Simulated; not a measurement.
# NbB2/AlN/Cd: conductance for both polarities, part 2 of 3

Both polarities of the barrier in NbB2/AlN/Cd, relaxed and compared. The lower electrode is NbB2 AlB2(0001), the upper one Cd hcp(0001); the barrier is AlN wurtzite(0001) (whole bilayers). In the first transport cell, after relaxation, the nearest pair of electrode and barrier is Nb–N at 2.61 Å, at a slant, at the lower face and Cd–Al at 3.12 Å, at a slant, at the upper one. All share a net of side 3.12 Å, which strains the lower electrode by +0.3 %, the upper one by +3.0 % and the barrier by -0.3 %, against typed lattice constants near PBE's. The first steps treat the bulk electrodes alone.

PBE DFT, plane waves, PAW files (the session's first sound run).

So far, transmission at the Fermi level (a spin, zone mean): step 5 (T(E) of the junction, polarity N face on the lower …) 7.7e-4. Also channels of the lower lead: step 5 1.33.

### 6. Conductance, polarity N face on the lower electrode, gap between the electrodes 12.69 Å

The conductance needs T(E) within ten thermal energies of the Fermi level, on steps under 1.5 kT, and a finer mesh (30×30), since the current can rest on few wavevectors.

input.yaml reads:

```yaml
crystal:
  lattice:
    - [3.12, 0.0, 0.0]
    - [-1.56, 2.7019992598, 0.0]
    - [0.0, 0.0, 69.7988720238]
  atoms:
    - { symbol: Nb, position: [0.0, 0.0, 0.1002881536] }
    - { symbol: B, position: [0.33333333, 0.66666667, 0.1240770769] }
    - { symbol: B, position: [0.66666667, 0.33333333, 0.1240770769] }
    - { symbol: Nb, position: [0.0, 0.0, 0.1478660002] }
    - { symbol: B, position: [0.33333333, 0.66666667, 0.1716549235] }
    - { symbol: B, position: [0.66666667, 0.33333333, 0.1716549235] }
    - { symbol: Nb, position: [0.0, 0.0, 0.1954438468] }
    - { symbol: B, position: [0.33333333, 0.66666667, 0.2192327701] }
    - { symbol: B, position: [0.66666667, 0.33333333, 0.2192327701] }
    - { symbol: Nb, position: [0.0, 0.0, 0.2430216934] }
    - { symbol: B, position: [0.33333333, 0.66666667, 0.2668106167] }
    - { symbol: B, position: [0.66666667, 0.33333333, 0.2668106167] }
    - { symbol: Nb, position: [0.0, 0.0, 0.29059954] }
    - { symbol: B, position: [0.33333333, 0.66666667, 0.3143884633] }
    - { symbol: B, position: [0.66666667, 0.33333333, 0.3143884633] }
    - { symbol: Nb, position: [0.0, 0.0, 0.3362167647] }
    - { symbol: "N", position: [0.33333333, 0.66666667, 0.3633078838] }
    - { symbol: Al, position: [0.66666667, 0.33333333, 0.3724264733] }
    - { symbol: "N", position: [0.66666667, 0.33333333, 0.3996866958] }
    - { symbol: Al, position: [0.33333333, 0.66666667, 0.4084685385] }
    - { symbol: "N", position: [0.33333333, 0.66666667, 0.4357395548] }
    - { symbol: Al, position: [0.66666667, 0.33333333, 0.4445631389] }
    - { symbol: "N", position: [0.66666667, 0.33333333, 0.4719186543] }
    - { symbol: Al, position: [0.33333333, 0.66666667, 0.4813963396] }
    - { symbol: Cd, position: [0.66666667, 0.33333333, 0.5179722478] }
    - { symbol: Cd, position: [0.33333333, 0.66666667, 0.5550661606] }
    - { symbol: Cd, position: [0.66666667, 0.33333333, 0.5933601257] }
    - { symbol: Cd, position: [0.33333333, 0.66666667, 0.6316540908] }
    - { symbol: Cd, position: [0.66666667, 0.33333333, 0.6699480559] }
    - { symbol: Cd, position: [0.33333333, 0.66666667, 0.7082420209] }
    - { symbol: Cd, position: [0.66666667, 0.33333333, 0.746535986] }
    - { symbol: Cd, position: [0.33333333, 0.66666667, 0.7848299511] }
    - { symbol: Cd, position: [0.66666667, 0.33333333, 0.8231239162] }
    - { symbol: Cd, position: [0.33333333, 0.66666667, 0.8614178813] }
    - { symbol: Cd, position: [0.66666667, 0.33333333, 0.8997118464] }
kpoints:
  mp_grid: { grid: [12, 12, 1] }
scf:
  occupations: { method: fermi_dirac, width: 0.1 }
  max_iter: 150
hamiltonian:
  xc: pbe
output:
  transmission:
    kmesh: [30, 30]
    e_range: [-0.26, 0.27]
    de: 0.0375
    leads: [[6, 9], [29, 31]]
```

Launch:

```
dft run input.yaml --threads 4 --pin off --max-ram 10240MiB --backend cpu --events-out ev --progress --plain --runs-dir out
```

Elapsed: 3.6 min, on 4 threads of Arm Neoverse V2, shared host; peak memory 3.6 GiB; 13 min of CPU time.

This step gave:

One spin. The transmission, zone mean by energy, zero at the Fermi level:

| energy (eV) | transmission, zone mean |
| --- | --- |
| -0.260 | 5.9e-4 |
| -0.223 | 8.1e-4 |
| -0.185 | 5.3e-4 |
| -0.147 | 4.7e-4 |
| -0.110 | 5.1e-4 |
| -0.072 | 6.1e-4 |
| -0.035 | 6.4e-4 |
| 0.003 | 7.7e-4 |
| 0.040 | 7.3e-4 |
| 0.077 | 7.9e-4 |
| 0.115 | 8.4e-4 |
| 0.152 | 9.1e-4 |
| 0.190 | 0.00112 |
| 0.228 | 0.00116 |
| 0.265 | 0.00145 |

One spin. Table of open channels, zone mean by energy, zero at the Fermi level:

| energy (eV) | lower lead | upper lead |
| --- | --- | --- |
| -0.260 | 1.15 | 0.799 |
| -0.223 | 1.13 | 0.792 |
| -0.185 | 1.19 | 0.832 |
| -0.147 | 1.24 | 0.826 |
| -0.110 | 1.28 | 0.866 |
| -0.072 | 1.33 | 0.852 |
| -0.035 | 1.35 | 0.892 |
| 0.003 | 1.32 | 0.934 |
| 0.040 | 1.35 | 0.981 |
| 0.077 | 1.39 | 0.961 |
| 0.115 | 1.38 | 0.921 |
| 0.152 | 1.44 | 0.908 |
| 0.190 | 1.47 | 0.954 |
| 0.228 | 1.45 | 0.981 |
| 0.265 | 1.54 | 0.981 |

Transmission over k1 and k2. At 0.0025 eV from the Fermi level.

Values in units of 1e-3, 12 rows by 16 columns, each cell a mean:
```
0.2 0.0 0.2 1.1 0.5 0.7 0.6 0.1 0.0 0.6 1.2 1.2 0.9 2.0 0.5 1.1
1.1 0.1 0.1 0.1 0.1 0.2 0.1 0.1 0.0 0.2 0.9 1.5 1.3 1.4 0.7 1.5
0.6 0.9 0.1 0.3 0.3 0.1 0.2 0.3 0.2 0.2 0.9 0.5 0.7 1.8 1.8 0.5
1.3 0.4 0.1 0.2 0.1 1.0 2.6 2.7 0.2 0.2 0.2 0.2 0.5 2.2 0.0 1.1
0.4 0.8 0.1 0.2 1.7 2.9 1.1 2.0 1.3 3.1 1.5 0.1 0.4 0.7 0.7 1.3
0.0 0.0 0.0 0.2 0.6 1.2 1.7 3.1 2.3 2.0 1.9 0.2 0.2 0.1 0.0 0.1
0.3 0.3 0.1 0.2 0.2 0.9 2.4 2.0 2.8 3.1 0.6 3.0 0.2 0.2 0.2 0.0
1.4 1.0 0.8 1.3 0.2 0.2 0.5 2.7 0.8 0.7 0.4 3.0 0.1 0.2 0.3 1.0
1.1 0.8 1.0 0.9 0.4 0.2 0.1 0.2 0.2 2.9 3.0 0.1 0.2 0.1 0.2 0.5
1.8 2.0 1.4 1.9 1.2 2.0 0.7 0.2 0.2 0.2 0.2 0.2 0.3 0.1 0.4 1.0
0.7 0.3 0.6 2.0 0.5 0.2 0.8 0.0 0.0 0.2 0.5 0.2 0.4 0.4 0.0 0.0
0.2 1.0 1.4 1.0 0.8 1.6 1.0 0.1 0.0 0.2 1.2 0.8 0.6 1.4 0.2 0.1
```
Columns: k1 (b1) from -0.5 to 0.467; rows upwards: k2 (b2) from -0.5 to 0.467.

G = 6.6e11 S/m² (1/G = 1.52 Ω µm²). The largest error estimate is 35 %, from the mesh across the current. In the worse lead the potential repeats within 32 meV, which the program flags as too much for a lead, so G carries that doubt. By hand, Landauer's formula with T at one energy: G = (e²/h) ΣT / A = 3.874e-5 S × 0.00155 / 8.430 Å² = 7.1e11 S/m², with T summed over both spins. The printed value averages T over the Fermi window and is 0.92 times this.

### 7. Relaxation, box 41 Å, polarity Al face on the lower electrode

This step: PBE DFT, plane waves, PAW files.

System of this step: NbB2/AlN/Cd. The cell holds 18 atoms: 4 B, 2 Nb, 4 Al, 4 N and 4 Cd. Its edges and angles: a = 3.120 Å, b = 3.120 Å, c = 41.017 Å, α = 90.0°, β = 90.0°, γ = 120.0°. Vacuum lies along c.

The new interface needs a relaxation of its own, since bond lengths at the faces set the dipole and the overlap. A short slab in vacuum serves: only the barrier and the layers next to it are taken over, and later cells can add or drop layers in the barrier's middle. The dipole correction removes the field that unlike faces would set up across the vacuum.

input.yaml reads:

```yaml
crystal:
  lattice:
    - [3.12, 0.0, 0.0]
    - [-1.56, 2.7019992598, 0.0]
    - [0.0, 0.0, 41.0172636505]
  atoms:
    - { symbol: B, position: [0.33333333, 0.66666667, 0.1950398268] }
    - { symbol: B, position: [0.66666667, 0.33333333, 0.1950398268] }
    - { symbol: Nb, position: [0.0, 0.0, 0.2354194992] }
    - { symbol: B, position: [0.33333333, 0.66666667, 0.2757991715] }
    - { symbol: B, position: [0.66666667, 0.33333333, 0.2757991715] }
    - { symbol: Nb, position: [0.0, 0.0, 0.3161788438] }
    - { symbol: Al, position: [0.33333333, 0.66666667, 0.3715874068] }
    - { symbol: "N", position: [0.66666667, 0.33333333, 0.3860614285] }
    - { symbol: Al, position: [0.66666667, 0.33333333, 0.4329180075] }
    - { symbol: "N", position: [0.33333333, 0.66666667, 0.4473920292] }
    - { symbol: Al, position: [0.33333333, 0.66666667, 0.4942486082] }
    - { symbol: "N", position: [0.66666667, 0.33333333, 0.5087226299] }
    - { symbol: Al, position: [0.66666667, 0.33333333, 0.5555792089] }
    - { symbol: "N", position: [0.33333333, 0.66666667, 0.5700532306] }
    - { symbol: Cd, position: [0.66666667, 0.33333333, 0.6008454425] }
    - { symbol: Cd, position: [0.33333333, 0.66666667, 0.668883686] }
    - { symbol: Cd, position: [0.66666667, 0.33333333, 0.7369219296] }
    - { symbol: Cd, position: [0.33333333, 0.66666667, 0.8049601732] }
kpoints:
  mp_grid: { grid: [8, 8, 1] }
scf:
  occupations: { method: fermi_dirac, width: 0.1 }
  max_iter: 150
hamiltonian:
  xc: pbe
efield:
  axis: 3
  dipole_correction: true
relax:
  f_tol: 0.04
  max_steps: 90
output:
  forces: true
```

Wall time 61 s (4 threads); peak memory 1 GiB; 3.9 min of CPU time.

Step by step:

| step | energy less that of the first step (eV) | largest force component (eV/Å) |
| --- | --- | --- |
| 1 | 0.0000 | 18.5676 |
| 2 | -3.7136 | 7.6663 |
| 3 | -5.0828 | 3.1731 |
| 4 | -5.5658 | 0.8559 |
| 5 | -5.7223 | 0.6096 |
| 6 | -5.8267 | 0.3425 |
| 7 | -5.8480 | 0.2759 |
| 8 | -5.8486 | 0.3502 |
| 9 | -5.8540 | 0.1853 |
| 10 | -5.8562 | 0.0196 |
| 11 | -5.8562 | 0.0190 |

Forces are held to the 6 operations that the run works with; a distortion that breaks them can't arise in this run.

The atoms that moved most (Å):

| atom | dx | dy | dz | length |
| --- | --- | --- | --- | --- |
| Cd15 | 0.000 | 0.000 | 0.909 | 0.909 |
| Cd16 | 0.000 | 0.000 | 0.758 | 0.758 |
| Cd17 | 0.000 | 0.000 | 0.568 | 0.568 |
| Cd18 | 0.000 | 0.000 | 0.557 | 0.557 |
| Nb6 | 0.000 | 0.000 | -0.478 | 0.478 |
| B5 | 0.000 | 0.000 | -0.346 | 0.346 |
| B4 | 0.000 | 0.000 | -0.343 | 0.343 |
| Nb3 | 0.000 | 0.000 | -0.333 | 0.333 |

This step gave:

```
free energy  : -46442.8898 eV
Fermi energy : 6.812 eV
```

The largest force component on a free atom ends at 0.019 eV/Å. At one or more of this run's solves the program warned of density in the dipole ramp over its bound, where dipole, forces and levels can be off.

### 8. T(E) of the junction, polarity Al face on the lower electrode, gap between the electrodes 13.06 Å

This step: PBE DFT, plane waves, PAW files; ballistic transmission by layer matching between semi-infinite leads.

System of this step: NbB2/AlN/Cd. The cell holds 35 atoms: 6 Nb, 10 B, 4 Al, 4 N and 11 Cd. Its edges and angles: a = 3.120 Å, b = 3.120 Å, c = 70.226 Å, α = 90.0°, β = 90.0°, γ = 120.0°. Regions: left electrode, 16 atoms (6 Nb and 10 B); barrier, 8 atoms (4 Al and 4 N); right electrode, 11 atoms (11 Cd). Vacuum lies along c.

A wide window again for the changed junction, to set beside the first polarity.

input.yaml reads:

```yaml
crystal:
  lattice:
    - [3.12, 0.0, 0.0]
    - [-1.56, 2.7019992598, 0.0]
    - [0.0, 0.0, 70.2261703184]
  atoms:
    - { symbol: Nb, position: [0.0, 0.0, 0.0996779401] }
    - { symbol: B, position: [0.33333333, 0.66666667, 0.1233221173] }
    - { symbol: B, position: [0.66666667, 0.33333333, 0.1233221173] }
    - { symbol: Nb, position: [0.0, 0.0, 0.1469662945] }
    - { symbol: B, position: [0.33333333, 0.66666667, 0.1706104716] }
    - { symbol: B, position: [0.66666667, 0.33333333, 0.1706104716] }
    - { symbol: Nb, position: [0.0, 0.0, 0.1942546488] }
    - { symbol: B, position: [0.33333333, 0.66666667, 0.217898826] }
    - { symbol: B, position: [0.66666667, 0.33333333, 0.217898826] }
    - { symbol: Nb, position: [0.0, 0.0, 0.2415430031] }
    - { symbol: B, position: [0.33333333, 0.66666667, 0.2651871803] }
    - { symbol: B, position: [0.66666667, 0.33333333, 0.2651871803] }
    - { symbol: Nb, position: [0.0, 0.0, 0.2888313575] }
    - { symbol: B, position: [0.33333333, 0.66666667, 0.3124755346] }
    - { symbol: B, position: [0.66666667, 0.33333333, 0.3124755346] }
    - { symbol: Nb, position: [0.0, 0.0, 0.3341603584] }
    - { symbol: Al, position: [0.33333333, 0.66666667, 0.371766803] }
    - { symbol: "N", position: [0.66666667, 0.33333333, 0.3807685526] }
    - { symbol: Al, position: [0.66666667, 0.33333333, 0.4083514356] }
    - { symbol: "N", position: [0.33333333, 0.66666667, 0.4164835821] }
    - { symbol: Al, position: [0.33333333, 0.66666667, 0.4440265357] }
    - { symbol: "N", position: [0.66666667, 0.33333333, 0.4520202434] }
    - { symbol: Al, position: [0.66666667, 0.33333333, 0.4795906574] }
    - { symbol: "N", position: [0.33333333, 0.66666667, 0.4877417004] }
    - { symbol: Cd, position: [0.66666667, 0.33333333, 0.520181704] }
    - { symbol: Cd, position: [0.33333333, 0.66666667, 0.5577734059] }
    - { symbol: Cd, position: [0.66666667, 0.33333333, 0.5958343675] }
    - { symbol: Cd, position: [0.33333333, 0.66666667, 0.633895329] }
    - { symbol: Cd, position: [0.66666667, 0.33333333, 0.6719562906] }
    - { symbol: Cd, position: [0.33333333, 0.66666667, 0.7100172521] }
    - { symbol: Cd, position: [0.66666667, 0.33333333, 0.7480782137] }
    - { symbol: Cd, position: [0.33333333, 0.66666667, 0.7861391752] }
    - { symbol: Cd, position: [0.66666667, 0.33333333, 0.8242001368] }
    - { symbol: Cd, position: [0.33333333, 0.66666667, 0.8622610983] }
    - { symbol: Cd, position: [0.66666667, 0.33333333, 0.9003220599] }
kpoints:
  mp_grid: { grid: [12, 12, 1] }
scf:
  occupations: { method: fermi_dirac, width: 0.1 }
  max_iter: 150
hamiltonian:
  xc: pbe
output:
  transmission:
    kmesh: [12, 12]
    e_range: [-2, 3]
    de: 0.1
    leads: [[6, 9], [29, 31]]
  dos: { projected: true, e_range: [-6, 5], de: 0.05 }
  write_potential: true
  write_density: true
  volumetric_format: npy
```

It took 2.9 min on 4 threads; peak memory 4.3 GiB; 11 min of CPU time.

This step gave:

| Quantity | Value |
| --- | --- |
| free energy | -123376.1725 eV |
| Fermi energy | 11.15 eV |
| transmission at the Fermi level (a spin, zone mean) | 0.002819 |
| channels of the lower lead | 1.326 |
| channels of the upper lead | 1.007 |
| potential step in the lower lead | 38.2 meV |
| potential step in the upper lead | 12.6 meV |

One spin. The transmission, zone mean by energy, zero at the Fermi level:

| energy (eV) | transmission, zone mean |
| --- | --- |
| -2.00 | 0.00364 |
| -1.90 | 0.00376 |
| -1.70 | 0.00264 |
| -1.60 | 0.00191 |
| -1.50 | 0.00181 |
| -1.30 | 0.00954 |
| -1.20 | 0.0309 |
| -1.10 | 0.0228 |
| -0.90 | 0.00587 |
| -0.80 | 0.00315 |
| -0.60 | 8.2e-4 |
| -0.50 | 6.5e-4 |
| -0.40 | 0.00167 |
| -0.30 | 0.00922 |
| -0.20 | 0.00236 |
| -0.10 | 0.00199 |
| 0.00 | 0.00282 |
| 0.20 | 0.00181 |
| 0.30 | 0.00217 |
| 0.40 | 0.00929 |
| 0.60 | 0.00240 |
| 0.70 | 0.00143 |
| 0.80 | 0.00132 |
| 1.00 | 5.0e-4 |
| 1.10 | 4.4e-4 |
| 1.20 | 2.5e-4 |
| 1.40 | 2.9e-4 |
| 1.50 | 2.9e-4 |
| 1.60 | 3.3e-4 |
| 1.80 | 4.7e-4 |
| 1.90 | 3.1e-4 |
| 2.10 | 1.7e-4 |
| 2.20 | 1.2e-4 |
| 2.30 | 2.1e-4 |
| 2.50 | 4.4e-4 |
| 2.60 | 8.4e-4 |
| 2.70 | 8.4e-4 |
| 2.90 | 0.00627 |
| 3.00 | 0.00117 |

One spin. Open channels, zone mean against energy, zero at the Fermi level:

| energy (eV) | lower lead | upper lead |
| --- | --- | --- |
| -2.00 | 0.229 | 0.924 |
| -1.90 | 0.215 | 1.05 |
| -1.70 | 0.271 | 1.05 |
| -1.60 | 0.438 | 1.01 |
| -1.50 | 0.312 | 1.01 |
| -1.30 | 0.521 | 1.01 |
| -1.20 | 0.771 | 1.01 |
| -1.10 | 0.785 | 1.01 |
| -0.90 | 0.743 | 0.882 |
| -0.80 | 0.743 | 0.799 |
| -0.60 | 0.951 | 0.785 |
| -0.50 | 1.08 | 0.743 |
| -0.40 | 1.08 | 0.743 |
| -0.20 | 1.24 | 0.826 |
| -0.10 | 1.24 | 0.951 |
| 0.00 | 1.33 | 1.01 |
| 0.20 | 1.35 | 1.17 |
| 0.30 | 1.52 | 0.924 |
| 0.40 | 1.75 | 0.924 |
| 0.60 | 1.83 | 1.17 |
| 0.70 | 1.96 | 1.19 |
| 0.80 | 2.03 | 1.19 |
| 1.00 | 1.91 | 1.22 |
| 1.10 | 2.01 | 1.30 |
| 1.20 | 1.97 | 1.26 |
| 1.40 | 1.99 | 1.34 |
| 1.50 | 1.95 | 1.30 |
| 1.60 | 1.78 | 1.38 |
| 1.80 | 1.81 | 1.26 |
| 1.90 | 1.72 | 1.42 |
| 2.10 | 1.85 | 1.38 |
| 2.20 | 2.08 | 1.42 |
| 2.30 | 2.15 | 1.30 |
| 2.50 | 2.08 | 1.49 |
| 2.60 | 2.21 | 1.65 |
| 2.70 | 2.08 | 1.65 |
| 2.90 | 1.85 | 1.74 |
| 3.00 | 1.77 | 1.51 |

Transmission over k1 and k2. At 0.0000 eV from the Fermi level.

Ten even steps from '0' (0.00 × 1e-2) to '9' (2.97 × 1e-2):
```
000110000000
000000000000
010000001000
010060600100
000009900000
000069096000
000000990000
000100606001
000010000001
000000000000
000000001100
000000000000
```
Columns: k1 (b1) from -0.5 to 0.417; rows upwards: k2 (b2) from -0.5 to 0.417.

Open channels of the lower lead over k1 and k2. At 0.0000 eV from the Fermi level.

Ten even steps from '_' (0.00) to '@' (5.00):
```
::__::::::::__::::::::::
::::__==::==__::::::__::
==::============::==::::
::::::==**::**==::::::::
::::====::****::====::::
______==****@@****==____
::::::====::****::====::
::::::::::==**::**==::::
==::::==::============::
::::__::::::__==::==__::
::::::::::::__::::::::__
__::::==::::__::::==::::
```
Columns: k1 (b1) from -0.5 to 0.417; rows upwards: k2 (b2) from -0.5 to 0.417.

Open channels of the upper lead over k1 and k2. At 0.0000 eV from the Fermi level.

Values, 12 rows by 12 columns:
```
2.00 0.00 1.00 1.00 1.00 1.00 0.00 2.00 0.00 2.00 2.00 0.00
1.00 1.00 0.00 0.00 1.00 0.00 0.00 1.00 1.00 2.00 3.00 2.00
1.00 1.00 0.00 1.00 1.00 1.00 1.00 0.00 1.00 1.00 2.00 2.00
1.00 1.00 1.00 1.00 1.00 1.00 1.00 1.00 1.00 1.00 1.00 0.00
2.00 1.00 0.00 1.00 1.00 1.00 1.00 1.00 1.00 0.00 1.00 2.00
2.00 0.00 0.00 1.00 1.00 1.00 1.00 1.00 1.00 1.00 0.00 0.00
2.00 2.00 1.00 0.00 1.00 1.00 1.00 1.00 1.00 1.00 0.00 1.00
1.00 0.00 1.00 1.00 1.00 1.00 1.00 1.00 1.00 1.00 1.00 1.00
1.00 2.00 2.00 1.00 1.00 0.00 1.00 1.00 1.00 1.00 0.00 1.00
1.00 2.00 3.00 2.00 1.00 1.00 0.00 0.00 1.00 0.00 0.00 1.00
2.00 0.00 2.00 2.00 0.00 2.00 0.00 1.00 1.00 1.00 1.00 0.00
2.00 2.00 1.00 1.00 1.00 2.00 2.00 2.00 1.00 1.00 1.00 2.00
```
Columns: k1 (b1) from -0.5 to 0.417; rows upwards: k2 (b2) from -0.5 to 0.417.

Projected DOS an atom over height of the atomic layer and energy from the Fermi level. Layers: Nb B2 Nb B2 Nb B2 Nb B2 Nb B2 Nb Al N Al N Al N Al N Cd Cd Cd Cd Cd Cd Cd Cd Cd Cd Cd; projections on atoms miss part of the total, and the computed bands can run out at the top of the range; a column is the mean of 2 neighbouring layers, the last of those left over.

Ten even steps from '_' (0.00 states/eV) to '@' (0.99 states/eV), each cell a mean:
```
..::::::::----==::____________
----------##::....____________
**==----++**__________________
##======++##__________________
%%@@%%%%@@++__________________
==##@@%%##--__________________
##******++==________........__
@@##******==______............
##++++++==##______............
%%==++====%%______..::........
%%--------++______::::........
@@::::::::++______::..........
++......::@@::__..**..........
::........--..::++@@::..::..::
--::....::--==##%%**::::::::::
==--::::--++**@@%%++::..::::::
------======##%%++==::::::::::
==++++++**==++++==--::::::::::
++##%%%%##--++==----..::....::
--######**--==--==--::::::::::
--========::----++++..........
::==----==::====++::..........
```
Columns: height of the atomic layer (Å) from 7.83 to 61.9 (not evenly spaced); rows upwards: energy from the Fermi level (eV) from -6 to 5.

At the Fermi level the transmission is 0.0028, as a zone mean for one spin on this coarse mesh. At the Fermi level the layers of this cell's barrier hold from 0.0046 to 0.15 states an eV and atom. In the worse lead the potential repeats within 38 meV, which the program flags as too much for a lead, so G carries that doubt.

(Part 2 of 3 ends here.)

[Logs are printed without paths, hosts, clocks, repeated set-up lines and the standing remarks that a program may print on its own settings, such as how far it seeks lower states.]

[Hosts, paths, dates, database ids (printed as entryN), source tags and the programs' standing remarks are cut or masked in the printed files.]
